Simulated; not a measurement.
Computed results, one entry a study.

```json
{"subject": "LiMgBr3 (model cell, started as cubic perovskite with Mg in the octahedra): the cell at rest", "lattice_ang": [[5.2123, 0.0, 0.0], [0.0, 5.2123, 0.0], [0.0, 0.0, 5.2123]], "atoms": [["Li", 0.0, 0.0, 0.0], ["Mg", 0.5, 0.5, 0.5], ["Br", 0.5, 0.5, 0.0], ["Br", 0.5, 0.0, 0.5], ["Br", 0.0, 0.5, 0.5]], "method": "DFT PBEsol, scalar-relativistic, plane waves, PAW; PAW set soft_1", "program": "unnamed code", "settings_of_one_run": "cutoff 420 eV, 6×6×6 k-mesh, fixed occupations, PAW set soft 1", "cost": "4 runs, 4.1 s in all on 8 threads of Arm Neoverse V2, shared host (the runs of this entry)", "notes": "The structure was built from a prototype and need not be the compound’s stable phase. The PAW files were made for PBE and serve the other functionals too. The starting cell was built on a prototype and not taken from a measurement, so the phase need not exist.", "results": {"space_group_after_relaxation_within_0p01_a": "Pm-3m", "lattice_constant_a": "5.212 Å", "lattice_constant_b": "5.212 Å", "lattice_constant_c": "5.212 Å", "volume_per_atom": "28.3 Å³", "gap_on_the_k_mesh": "2.87 eV"}}
```

[Logs are printed without paths, hosts, clocks, repeated set-up lines and the standing remarks that a program may print on its own settings, such as how far it seeks lower states.]

[Hosts, paths, dates, database ids (printed as entryN), source tags and the programs' standing remarks are cut or masked in the printed files.]
